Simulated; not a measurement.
```cif
data_ag9sb
_symmetry_space_group_name_H-M 'P 1'
_symmetry_Int_Tables_number 1
_cell_length_a 4.0900
_cell_length_b 5.7841
_cell_length_c 23.0841
_cell_angle_alpha 90.000
_cell_angle_beta 90.000
_cell_angle_gamma 90.000
_cell_volume 546.10
loop_
_atom_site_label
_atom_site_type_symbol
_atom_site_fract_x
_atom_site_fract_y
_atom_site_fract_z
_atom_site_occupancy
Ag1 Ag 0.00000 0.00000 0.36822 1
Ag2 Ag 0.00000 0.50000 0.36822 1
Ag3 Ag 0.50000 0.25000 0.43086 1
Ag4 Ag 0.50000 0.75000 0.43086 1
Ag5 Ag 0.00000 0.00000 0.48844 1
Ag6 Ag 0.00000 0.50000 0.48857 1
Ag7 Ag 0.50000 0.24835 0.55191 1
Ag8 Ag 0.50000 0.75165 0.55191 1
Ag9 Ag 0.00000 0.00000 0.60737 1
Sb10 Sb 0.00000 0.50000 0.61190 1
_calc_subject 'Simulated STM of Ag(110)-(2x1)-Sb surface alloy'
_calc_method 'plane-wave DFT, LDA, built-in PAW; Tersoff-Hamann images (and 2 further levels or steps)'
_calc_program 'unnamed code'
_calc_settings_of_one_run 'cutoff 420 eV, 14×10×1 k-mesh, Fermi-Dirac occupations, smearing width 0.05 eV, surface Ag(110)-(2x1)-Sb surface alloy, biases (-0.1, -0.5, -1, 0.1, 0.5, 1) V, heights (2.5, 4) Å'
_calc_cost '4 runs, 6.2 min in all on 4 threads of Intel Xeon 6975P-C (Granite Rapids), shared host (the runs of this entry)'
_calc_notes 'The program’s warnings: xc potential rough in thin density. Windows of 0.1 eV or less hold few states of the mesh, so their images are sensitive to sampling. The in-plane cell was held at the value typed in, not relaxed. Spin-orbit coupling is left out, which matters for the bands of elements this heavy.'
_calc_work_function '4.64 eV'
_calc_filled_states_sample_bias_minus_0p1_v_setpoint_the_mean_density_at_4_a 'corrugation 2.2 Å, highest over Sb'
_calc_filled_states_sample_bias_minus_0p5_v_setpoint_the_mean_density_at_2p5_a 'corrugation 1.2 Å, highest over Sb'
_calc_filled_states_sample_bias_minus_0p5_v_setpoint_the_mean_density_at_4_a 'corrugation 0.75 Å, highest over Sb'
_calc_filled_states_sample_bias_minus_1_v_setpoint_the_mean_density_at_2p5_a 'corrugation 0.87 Å, highest over Sb'
_calc_filled_states_sample_bias_minus_1_v_setpoint_the_mean_density_at_4_a 'corrugation 0.50 Å, highest over Sb'
_calc_empty_states_sample_bias_plus_0p1_v_setpoint_the_mean_density_at_2p5_a 'corrugation 0.67 Å, highest over Sb'
_calc_empty_states_sample_bias_plus_0p1_v_setpoint_the_mean_density_at_4_a 'corrugation 0.29 Å, highest over Sb'
_calc_empty_states_sample_bias_plus_0p5_v_setpoint_the_mean_density_at_2p5_a 'corrugation 0.86 Å, highest over Sb'
_calc_empty_states_sample_bias_plus_0p5_v_setpoint_the_mean_density_at_4_a 'corrugation 0.53 Å, highest over Sb'
_calc_empty_states_sample_bias_plus_1_v_setpoint_the_mean_density_at_2p5_a 'corrugation 0.86 Å, highest over Sb'
_calc_empty_states_sample_bias_plus_1_v_setpoint_the_mean_density_at_4_a 'corrugation 0.47 Å, highest over Sb'
```

[Logs are printed without paths, hosts, clocks, repeated set-up lines and the standing remarks that a program may print on its own settings, such as how far it seeks lower states.]

[Hosts, paths, dates, database ids (printed as entryN), source tags and the programs' standing remarks are cut or masked in the printed files.]
